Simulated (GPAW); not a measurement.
Entries from a set of simulations; values are calculated unless marked as measured.

## Work function of a 8-layer slab of Ta(100) at several levels

The cell holds 8 atoms: 8 Ta. Cell: a = 3.310 Å, b = 3.310 Å, c = 25.585 Å, α = 90.0°, β = 90.0°, γ = 90.0°. Vacuum lies along c.

```
method                              : GPAW, PAW setups; slab in vacuum (and 2 further levels or steps)
program                             : GPAW 26.7.0
settings of one run                 : mode pw, cutoff 400 eV, PBE, k mesh (10, 10), fermi-dirac smearing, smearing width 0.1 eV, nbands 160, dipole on, probe 4.8 Å
cost                                : 10 runs, 2 h in all on 1 thread of Intel Xeon 6975P-C (Granite Rapids), shared host (the runs of this entry)
notes                               : The in-plane lattice was kept as typed, which isn’t the functional’s own and leaves some strain; spin-orbit coupling and temperature are left out.
work function, upper and lower face : 3.810 and 3.990 eV
dipole along the normal             : 0.0108 e Å
```

With plane waves and PBE the work function is 3.81 eV on the upper face and 3.99 eV on the lower. The two faces differ by 0.18 eV, the step that the slab's dipole makes (e p/(ε0 A) gives 0.18 eV), so the dipole layer is needed. The lowest atoms were held at bulk positions, which alone makes the faces unlike.

[Logs are printed without paths, hosts, clocks, repeated set-up lines and the standing remarks that a program may print on its own settings, such as how far it seeks lower states.]

[Hosts, paths, dates, database ids (printed as entryN), source tags and the programs' standing remarks are cut or masked in the printed files.]
